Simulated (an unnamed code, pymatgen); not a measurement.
# Powder patterns of Mg3As with pymatgen

Wanted: positions, intensities and indices of the lines of Mg3As. A made-up structure: cell and coordinates come from a r2SCAN relaxation of a made-up starting structure.

Library: pymatgen 2026.9.24; kinematic powder X-ray diffraction, neutral independent atoms without anomalous dispersion, Lorentz-polarisation factor of an unpolarised beam without monochromator. For the neutron runs: kinematic powder neutron diffraction, constant wavelength, bound coherent scattering lengths of natural elements, Lorentz factor 1/(sin² θ cos θ), nuclear scattering alone.

## Run 1: X-rays of λ = 0.8266 Å

File sample.cif:

```cif
data_sample
_cell_length_a 5.93337
_cell_length_b 5.93337
_cell_length_c 5.28071
_cell_angle_alpha 90.0000
_cell_angle_beta 90.0000
_cell_angle_gamma 120.0000
_space_group_name_H-M_alt 'P6_3/mmc'
_space_group_IT_number 194
loop_
_space_group_symop_operation_xyz
  'x,y,z'
  '-x,-y,-z'
  'x-y,x,z+1/2'
  '-x+y,-x,-z+1/2'
  '-y,x-y,z'
  'y,-x+y,-z'
  '-x,-y,z+1/2'
  'x,y,-z+1/2'
  '-x+y,-x,z'
  'x-y,x,-z'
  'y,-x+y,z+1/2'
  '-y,x-y,-z+1/2'
  '-y,-x,-z+1/2'
  'y,x,z+1/2'
  '-x,-x+y,-z'
  'x,x-y,z'
  '-x+y,y,-z+1/2'
  'x-y,-y,z+1/2'
  'y,x,-z'
  '-y,-x,z'
  'x,x-y,-z+1/2'
  '-x,-x+y,z+1/2'
  'x-y,-y,-z'
  '-x+y,y,z'
loop_
_atom_site_label
_atom_site_type_symbol
_atom_site_fract_x
_atom_site_fract_y
_atom_site_fract_z
_atom_site_occupancy
  As1 As 0.333333 0.666667 0.250000 1
  Mg1 Mg 0.83213 0.66427 0.250000 1
```

File run.py:

```python
from pymatgen.analysis.diffraction.xrd import XRDCalculator
from pymatgen.core import Structure

s = Structure.from_file("sample.cif")
print(s.composition.formula, "|", len(s), "sites | density %.3f g/cm^3" % s.density)
calc = XRDCalculator(wavelength=0.8266)
pat = calc.get_pattern(s, two_theta_range=(2, 45))
print("2theta      d       I   hkl x multiplicity")
for tt, d, i, hkls in zip(pat.x, pat.d_hkls, pat.y, pat.hkls):
    if i >= 2:
        print("%7.3f %7.4f %7.2f  " % (tt, d, i) + " ".join("(" + " ".join(map(str, h["hkl"])) + ")x%d" % h["multiplicity"] for h in hkls))
```

```console
$ python run.py
```

```text
Mg6 As2 | 8 sites | density 3.050 g/cm^3
2theta      d       I   hkl x multiplicity
  9.227  5.1384   13.90  (1 0 -1 0)x6
 12.887  3.6827   36.08  (1 0 -1 1)x12
 16.016  2.9667   14.38  (2 -1 -1 0)x6
 18.011  2.6404   31.95  (0 0 0 2)x2
 18.514  2.5692   22.27  (2 0 -2 0)x6
 20.272  2.3485    4.11  (1 0 -1 2)x12
 20.611  2.3103  100.00  (2 0 -2 1)x12
 24.192  1.9723    9.65  (2 -1 -1 2)x12
 24.574  1.9422    2.08  (3 -1 -2 0)x12
 25.942  1.8413   17.39  (2 0 -2 2)x12
 26.211  1.8228   11.95  (3 -1 -2 1)x24
 27.926  1.7128    3.21  (3 0 -3 0)x6
 28.741  1.6652    4.35  (1 0 -1 3)x12
 30.636  1.5645    2.21  (3 -1 -2 2)x24
 32.357  1.4833   17.76  (4 -2 -2 0)x6
 33.072  1.4521   24.86  (2 0 -2 3)x12
 33.431  1.4369    3.77  (3 0 -3 2)x12
 34.961  1.3759    4.86  (4 -1 -3 1)x24
 36.488  1.3202    4.00  (0 0 0 4)x2
 36.949  1.3043    4.31  (3 -1 -2 3)x24
 37.276  1.2932   22.32  (4 -2 -2 2)x12
 37.535  1.2846    2.72  (4 0 -4 0)x6
 38.673  1.2482   14.74  (4 0 -4 1)x12
 40.078  1.2061    2.16  (2 -1 -1 4)x12
 41.216  1.1742    3.92  (2 0 -2 4)x12
 41.929  1.1551    3.68  (4 0 -4 2)x12
 42.106  1.1505    2.61  (5 -2 -3 1)x24
 43.819  1.1076    2.41  (4 -1 -3 3)x24
```

Run time: 1.7 s on 4 threads of Intel(R) Xeon(R) Platinum 8488C (Sapphire Rapids), with other jobs on the host, peak memory 0.18 GiB.

28 lines are printed; the strongest is 201 at 20.61° (d = 2.310 Å).

## Run 2: neutrons of λ = 2.52 Å

Contents of run.py:

```python
from pymatgen.analysis.diffraction.neutron import NDCalculator
from pymatgen.io.cif import CifParser

s = CifParser("sample.cif", occupancy_tolerance=1.01).parse_structures(primitive=False)[0]
print(s.composition.formula, "|", len(s), "sites | density %.3f g/cm^3" % s.density)
calc = NDCalculator(wavelength=2.52, debye_waller_factors={"As": 0.51, "Mg": 0.83})
pat = calc.get_pattern(s, two_theta_range=(10, 120))
print("two_theta,d_spacing,intensity,reflections")
for tt, d, i, hkls in zip(pat.x, pat.d_hkls, pat.y, pat.hkls):
    if i < 1:
        continue
    print(f"{tt:.3f},{d:.4f},{i:.2f}," + " ".join("(" + " ".join(map(str, h["hkl"])) + ")x%d" % h["multiplicity"] for h in hkls))
```

```console
$ python run.py
```

```text
Mg6 As2 | 8 sites | density 3.050 g/cm^3
two_theta,d_spacing,intensity,reflections
57.006,2.6404,28.14,(0 0 0 2)x2
58.736,2.5692,20.09,(2 0 -2 0)x6
66.102,2.3103,100.00,(2 0 -2 1)x12
86.358,1.8413,23.39,(2 0 -2 2)x12
116.300,1.4833,39.54,(4 -2 -2 0)x6
```

Time and hardware: 1.8 s on 4 threads of Intel(R) Xeon(R) Platinum 8488C (Sapphire Rapids), with other jobs on the host, peak memory 0.18 GiB.

5 lines are printed; the strongest is 201 at 66.10° (d = 2.310 Å).

**Reading.** The cell of run 1 is hexagonal, P6_3/mmc. In the true structure no condition holds for general hkl: the lattice is primitive. Further conditions: hhl: l=2n (conditions on zones mark glide planes, those on rows screw axes). Absences alone leave P31c, P-31c, P6_3mc, P-62c and P6_3/mmc; intensities must choose among them. pymatgen writes hexagonal indices with four numbers and prints one member of each family of equal d, which need not be the member that the centring allows; its multiplicities count absent members too.

[Logs are printed without paths, hosts, clocks, repeated set-up lines and the standing remarks that a program may print on its own settings, such as how far it seeks lower states.]

[A formula made up here can match a known compound.]
